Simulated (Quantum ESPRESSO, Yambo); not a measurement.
# A GW chain in Yambo: Te2Pt (1T monolayer), part 3 of 3

Wanted: ground state, empty states, screening and self-energy for Te2Pt (1T monolayer).

Quantum ESPRESSO 7.5 and Yambo 5.3.0; PBE and many-body steps on it, plane waves. Known limits of the many-body steps: not at the basis limit; no spin polarisation; d states lean on the start; no spin-orbit coupling.

So far. Step 3 (Bands along the symmetry lines): The gap is 0.790 eV, +0.036 eV from the run before at this level. Step 4 (Empty states on the mesh, 6×6×1 mesh, 138 bands): On this mesh the gap is 0.988 eV. The earlier step found 0.754 eV, so this mesh misses an edge.

**6. Screening and self-energy, 6×6×1 mesh, 138 bands, screening to 108.8 eV**

Now the one-shot GW correction: screening in the RPA, then the self-energy of the levels asked for.

This step: G0W0 on PBE, plane waves, norm-conserving pseudopotentials.

gw1.in reads:

```
HF_and_locXC
gw0
dyson
ppa
em1d
rim_cut
rim_w
RandQpts= 3000000
RandGvec= 100 RL
CUTGeo= "slab z"
RandGvecW= 9 RL
EXXRLvcs= 88 Ry
VXCRLvcs= 352 Ry
Chimod= "HARTREE"
% BndsRnXp
 1 | 138 |
%
NGsBlkXp= 8 Ry
% LongDrXp
 1 | 1 | 0 |
%
% GbndRnge
 1 | 138 |
%
DysSolver= "n"
ExtendOut
PPAPntXp= 27.21138 eV
% QPkrange
 1 | 7 | 30 | 36 |
%
```

On the command line:

```
$ OMP_NUM_THREADS=1 mpirun -n 4 yambo -F gw1.in -J gw1 -C gw1 > gw1.log
```

Log:

```text
 Yambo, version 5.3.0

 [02] CORE Variables Setup
 =========================

  [... cell, symmetries and grids as in the set-up ...]

  [02.05] Energies & Occupations
  ==============================

  [X] === General ===
  [X] Electronic Temperature                        :  0.000000  0.000000 [eV K]
  [X] Bosonic    Temperature                        :  0.000000  0.000000 [eV K]
  [X] Finite Temperature mode                       : no
  [X] El. density                                   :  0.29381E+24 [cm-3]
  [X] Fermi Level                                   :  1.590123 [eV]

  [X] === Gaps and Widths ===
  [X] Conduction Band Min                           :  0.988375 [eV]
  [X] Valence Band Max                              :  0.000000 [eV]
  [X] Filled Bands                                  :   33
  [X] Empty Bands                                   :   34  138
  [X] Direct Gap                                    :  1.251668 [eV]
  [X] Direct Gap localized at k                     :  2
  [X] Indirect Gap                                  :  0.988375 [eV]
  [X] Indirect Gap between kpts                     :  1  2
  [X] Last valence band width                       :  1.626981 [eV]
  [X] 1st conduction band width                     :  1.331347 [eV]

 [03] Transferred momenta grid and indexing
 ==========================================

 IBZ Q-points                                      :   7
 BZ  Q-points                                      :   36

 K/Q-points units:
 rlu = crystal or reduced units; cc = cartesian coordinates; iku = interal k-units

 Q [1]          [rlu]:  0.000000  0.000000  0.000000
 Q [2]          [rlu]: -0.59099E-17  0.16667       0.0000
 Q [3]          [rlu]: -0.11820E-16  0.33333       0.0000
 Q [4]          [rlu]:  0.17730E-16 -0.50000       0.0000
 Q [5]          [rlu]:  0.166667  0.166667  0.000000
 Q [6]          [rlu]:  0.166667  0.333333  0.000000
 Q [7]          [rlu]:  0.333333  0.333333  0.000000

 [04] Coloumb potential Random Integration (RIM)
 ===============================================

 Performing RIM of v_slab

  [04.01] RIM initialization
  ==========================

  * Diagonal components only detected *

  8 x (sBL volume)        :  0.036363 [a.u.]
  sBZ random points       :  3000000
  Points outside the sBZ  :  24000829
  RL volume               :  0.163632 [a.u.]
  Integrated volume       :  0.163626 [a.u.]

  [04.02] RIM integrals
  =====================

  Gamma point sphere radius             :  0.037316 [a.u.]
  Points outside the sphere             :  2398884
  [Int_sBZ(q=0) 1/q^2]*(Vol_sBZ)^(-1/3) =:  7.503529
                                 should be <:  7.795600

  Summary of Coulomb integrals for non-metallic bands |Q|[au] RIM/Bare

  Q [1] 0.100000E-4 0.962534 * Q [2] 0.158923 1.004183
  Q [5] 0.275263 1.026565 * Q [3] 0.317846 1.024535
  Q [6] 0.420471 1.017906 * Q [4] 0.476769 1.014816
  Q [7] 0.550525 1.011356
  Non-periodic chartesian directions : none
  Optical renormalization            :  30.23562 [au]
  Polarizability dimension           : length

 [05] Coloumb potential CutOffslab
 =================================

 Cut directionsZ
 Slab Cutoff:Z
 Symmetry test passed : yes

 [06] Dipoles
 ============

  [06.01] Setup: observables and procedures
  =========================================

  [WARNING] [x,Vnl] slows the Dipoles computation. To neglect it rename the ns.kb_pp file

 [07] Dynamic Dielectric Matrix (PPA)
 ====================================

 [WR./gw1//ndb.pp]---------------------------------------------------------------
  Brillouin Zone Q/K grids (IBZ/BZ)                :    7   36    7   36
  RL vectors                                       :  24971 [WF]
  Coulomb cutoff potential                         : slab z
  Electronic Temperature                           :  0.000000 [K]
  Bosonic    Temperature                           :  0.000000 [K]
  PPA    diel. fun.  energies                      : Perdew, Burke & Ernzerhof(X)+Perdew, Burke & Ernzerhof(C)
  wavefunctions                                    : Perdew, Burke & Ernzerhof(X)+Perdew, Burke & Ernzerhof(C)
  Global Gauge                                     : length
  X matrix size                                    :   603
  X band range                                     :    1  138
  X e/h energy range                               : -1.000000 -1.000000 [eV]
  X Time ordering                                  : R
  X Hxc Kernel                                     : HARTREE
  X Drude frequency                                :  0.000000  0.000000
  X poles                                          :  100.0000 [o/o]
  RL vectors in the sum                            :  24971
  [r,Vnl] included                                 : yes
  Field direction                                  :  0.707107E-5  0.707107E-5   0.00000
  BZ energy Double Grid                            : no
  BZ energy DbGd points                            : 0
  BZ Q point size factor                           : -1.000000
  X Optical Averaged directions                    : none

 [08] Local Exchange-Correlation + Non-Local Fock
 ================================================

 [VXC] Plane waves :  168973
 [EXS] Plane waves :  21163

 QP @ state[ 1 ] K range:   1   7
 QP @ state[ 1 ] b range:   30   36

 [xc] Functional : Perdew, Burke & Ernzerhof(X)+Perdew, Burke & Ernzerhof(C)
 [xc] LIBXC used to calculate xc functional
  PP Number of Atomic Species                      :  2
  NLCC RL compoments                               :  168973
  PP Number of Atomic Species                      :  2
  NLCC RL compoments                               :  168973

 [xc] E_xc :  -52.48704 [Ha]
      E_xc :  -104.9741 [Ry]

  Local XC kind (lXC) : Perdew, Burke & Ernzerhof(X)+Perdew, Burke & Ernzerhof(C)
  Non-Local XC kind (nlXC) : Hartree-Fock

  Corrections @ K [1] :  [eV]
 <30|nlXC|30> = -20.80067 -0.18976E-17 <30|lXC|30> = -17.28279  0.18882E-15
 <31|nlXC|31> = -12.95784  0.98248E-17 <31|lXC|31> = -11.53073  0.85626E-29
 <32|nlXC|32> = -14.68973 -0.21104E-17 <32|lXC|32> = -13.72444  0.13083E-31
 <33|nlXC|33> = -14.68969  0.13991E-16 <33|lXC|33> = -13.72444  0.18882E-15
 <34|nlXC|34> = -13.15116  0.16414E-17 <34|lXC|34> = -16.45887  0.47204E-16
 <35|nlXC|35> = -13.15118  0.17384E-17 <35|lXC|35> = -16.45886 -0.65872E-31
 <36|nlXC|36> = -2.866391  0.49757E-18 <36|lXC|36> = -5.337017 -0.94408E-16

  Corrections @ K [2] :  [eV]
 <30|nlXC|30> = -20.21710 -0.84822E-17 <30|lXC|30> = -16.78620  0.18882E-15
 <31|nlXC|31> = -17.53309  0.25970E-17 <31|lXC|31> = -15.38867  0.47204E-16
 <32|nlXC|32> = -15.85931  0.22092E-17 <32|lXC|32> = -14.44052  0.18882E-15
[...]
Corrections @ K [3] :  [eV]
[...]
Corrections @ K [4] :  [eV]
[...]
Corrections @ K [5] :  [eV]
[...]
Corrections @ K [6] :  [eV]
[...]
Corrections @ K [7] :  [eV]
[...]
<32|nlXC|32> = -20.32026 -0.33870E-17 <32|lXC|32> = -17.08603 -0.12686E-15
 <33|nlXC|33> = -20.32026  0.75173E-17 <33|lXC|33> = -17.08603  0.16521E-15
 <34|nlXC|34> = -11.65387  0.31621E-17 <34|lXC|34> = -14.77653 -0.94408E-16
 <35|nlXC|35> = -11.65386  0.48104E-18 <35|lXC|35> = -14.77653  0.47204E-16
 <36|nlXC|36> = -6.879979  0.72614E-18 <36|lXC|36> = -11.28293  0.70806E-16

  [08.01] Hartree-Fock occupations report
  =======================================

  [Hartree-Fock] === General ===
  [Hartree-Fock] Electronic Temperature             :  0.000000  0.000000 [eV K]
  [Hartree-Fock] Bosonic    Temperature             :  0.000000  0.000000 [eV K]
  [Hartree-Fock] Finite Temperature mode            : no
  [Hartree-Fock] El. density                        :  0.29381E+24 [cm-3]
  [Hartree-Fock] Fermi Level                        :  1.590123 [eV]

  [Hartree-Fock] === Gaps and Widths ===
  [Hartree-Fock] Conduction Band Min                :  3.720417 [eV]
  [Hartree-Fock] Valence Band Max                   : -0.965247 [eV]
  [Hartree-Fock] Filled Bands                       :   33
  [Hartree-Fock] Empty Bands                        :   34  138
  [Hartree-Fock] Direct Gap                         :  5.193958 [eV]
  [Hartree-Fock] Direct Gap localized at k          :  2
  [Hartree-Fock] Indirect Gap                       :  4.685664 [eV]
  [Hartree-Fock] Indirect Gap between kpts          :  1  2
  [Hartree-Fock] Last valence band width            :  3.895968 [eV]
  [Hartree-Fock] 1st conduction band width          :  1.907018 [eV]

 [09] Dyson equation: Newton solver
 ==================================

  [09.01] RIM-W interpolation
  ===========================

  [WARNING] RIM-W works only for 2D semiconductors with slab cutoff
  Found compatible q grid: 2D
  q_min[ 1 ]:  0.16667      0.11180E-11   0.0000     [rlu]
   0.166667  0.083333  0.000000 [iku]
  q_min[ 2 ]:  0.59099E-17  0.16667       0.0000     [rlu]
   0.59099E-17  0.16667       0.0000     [iku]
  G-vectors :   9
  G-vectors loaded:   63
  Number of interpolated frequencies:  2

  Evaluating coefficients q = 0
  Evaluating coefficients q = 0

  [09.02] RIM-W integrals
  =======================

  8 x (sBL volume)        :  0.036363 [a.u.]
  sBZ random points       :  3000000
  Points outside the sBZ  :  24000829
  RL volume               :  0.163632 [a.u.]
  Integrated volume       :  0.163626 [a.u.]

  [09.03] RIM integrals
  =====================

  Comparison between head Wc = W - v averages: < Wc > [au] RIM-W/RIM

   < -Wc [Q = 1] > 0.406305E-1 0.920629E-4 * < -Wc [Q = 2] > 0.005657 0.005500
   < -Wc [Q = 3] > 0.001047 0.001026 * < -Wc [Q = 4] > 0.354913E-3 0.351383E-3
   < -Wc [Q = 5] > 0.001531 0.001497 * < -Wc [Q = 6] > 0.499250E-3 0.493548E-3
   < -Wc [Q = 7] > 0.230745E-3 0.228112E-3

  Comparison between head Wc = W - v averages: < Wc > [au] RIM-W/RIM

   < -Wc [G = 1,G`=0] > 0.406305E-1 0.920629E-4 * < -Wc [G = 2,G`=0] >-0.001932 0.000000
   < -Wc [G = 3,G`=0] >-0.001932 0.000000 * < -Wc [G = 4,G`=0] >-0.127223E-4  0.00000
   < -Wc [G = 5,G`=0] >-0.127563E-4  0.00000 * < -Wc [G = 6,G`=0] > 0.141091E-3  0.00000
   < -Wc [G = 7,G`=0] > 0.141113E-3  0.00000 * < -Wc [G = 8,G`=0] >-0.208826E-4  0.00000
   < -Wc [G = 9,G`=0] >-0.208805E-4  0.00000

 [10] G0W0 (W PPA)
 =================

 [  GW  ] Bands range     :    1  138
 [GW/PPA] G damping       :  0.100000 [eV]

 QP @ state[ 1 ] K range:   1   7
 QP @ state[ 1 ] b range:   30   36

  Sc/G bands                                       :    1  138
  Sc/G damping                                     :  0.100000 ev
  Sc bands terminator                              : no
  Sx RL components                                 :  21163

  QP @ state[ 1 ] K range                          :   1   7
  QP @ state[ 1 ] b range                          :   30   36
  GF energies kind                                 : Perdew, Burke & Ernzerhof(X)+Perdew, Burke & Ernzerhof(C)
  GF WF`s kind                                     : Perdew, Burke & Ernzerhof(X)+Perdew, Burke & Ernzerhof(C)
  Xs energies kind                                 : Perdew, Burke & Ernzerhof(X)+Perdew, Burke & Ernzerhof(C)
  Xs WF`s kind                                     : Perdew, Burke & Ernzerhof(X)+Perdew, Burke & Ernzerhof(C)

 [14] Game Over & Game summary
```

Numbers from this step:

```yaml
g0w0_gap_on_the_mesh: 1.843 eV
starting_gap_on_the_mesh: 0.9884 eV
k_of_the_valence_top: 0, 0, 0
k_of_the_conduction_bottom: 0, 0.1667, 0
least_direct_g0w0_gap_on_the_computed_points: 2.092 eV
z_at_the_valence_top: 0.7262
z_at_the_conduction_bottom: 0.7215
```

The gap on the mesh goes from 0.99 eV to 1.84 eV, a correction of +0.85 eV. The start differs from the 0.75 eV found before because the two sample other k points.

Limits: finite bands, cutoff and mesh; no spin polarisation; d states lean on the start; no spin-orbit coupling. v1 is the top filled band, c1 the lowest empty one. The levels before and after the correction (eV, zero at the valence-band top of each column):

```
           conduction bottom  valence top
Kohn-Sham               0.99         0.00
     G0W0               1.84         0.00
```

```
                    level  energy (eV)
Kohn-Sham            Γ v4       -1.875
Kohn-Sham            Γ v3       -0.634
Kohn-Sham         Γ v2-v1        0.000
Kohn-Sham         Γ c1-c2        2.320
Kohn-Sham            Γ c3        3.760
Kohn-Sham  (0 0.167 0) v4       -2.376
Kohn-Sham  (0 0.167 0) v3       -0.724
Kohn-Sham  (0 0.167 0) v2       -0.292
Kohn-Sham  (0 0.167 0) v1       -0.263
Kohn-Sham  (0 0.167 0) c1        0.988
Kohn-Sham  (0 0.167 0) c2        2.036
Kohn-Sham  (0 0.167 0) c3        4.370
     G0W0            Γ v4       -1.638
     G0W0            Γ v3       -0.853
     G0W0         Γ v2-v1        0.000
     G0W0         Γ c1-c2        3.327
     G0W0            Γ c3        4.010
     G0W0  (0 0.167 0) v4       -2.176
     G0W0  (0 0.167 0) v3       -0.624
     G0W0  (0 0.167 0) v2       -0.249
     G0W0  (0 0.167 0) v1       -0.420
     G0W0  (0 0.167 0) c1        1.843
     G0W0  (0 0.167 0) c2        2.983
     G0W0  (0 0.167 0) c3        4.419
```

**7. Where the time went**

Times are wall times on the hardware named with each run, good to a factor of about two.

```
                          step    time  memory (GiB)
                  ground state    66 s          0.97
bands along the symmetry lines    32 s          0.78
      empty states on the mesh    88 s           1.4
```

**8. Summary of results**

| Property | Result |
| --- | --- |
| PBE gap | 0.75 eV, indirect |
| G0W0 gap on the mesh | 1.84 eV |
| G0W0 gap over the zone (rigid shift) | 1.61 eV |
| GW settings | 6×6×1 mesh, 138 bands, screening to 108.8 eV, Godby-Needs plasmon pole |
| known limits | not at the basis limit; no spin polarisation; d states lean on the start; no spin-orbit coupling |

What this shows: G0W0 moves the gap on the mesh from 0.99 eV to 1.84 eV (+0.85 eV), with Z of 0.73 and 0.72 at the edges. The mesh misses the band edges by 0.23 eV in all; a rigid shift gives 1.61 eV for the zone. The dearest step here is «screening and self-energy». Bands and cutoff are finite, so the gap is not at the basis limit. The miss can reach some tenths of an eV and take either sign; the mesh is an error of its own. A denser mesh or path gives a starting gap of 0.75 eV: the GW mesh misses a band edge, so its gaps are not the fundamental one. The runs have no spin polarisation. For a closed low-spin shell that is the natural state; where a d or f shell is open it is a constraint, and the gap is then not the crystal's own. With d states at the gap, one-shot GW leans hard on its start. The many-body steps are scalar-relativistic: spin-orbit coupling is not in them.

[Paths, hosts, dates, memory and timing lines, banners, echoed tables and standing remarks are left out of the program output.]

[Logs are printed without paths, hosts, clocks, repeated set-up lines and the standing remarks that a program may print on its own settings, such as how far it seeks lower states.]

[Runs of the session that timed out or met a known fault of the program may be left out.]

[Hosts, paths, dates, database ids (printed as entryN), source tags and the programs' standing remarks are cut or masked in the printed files.]
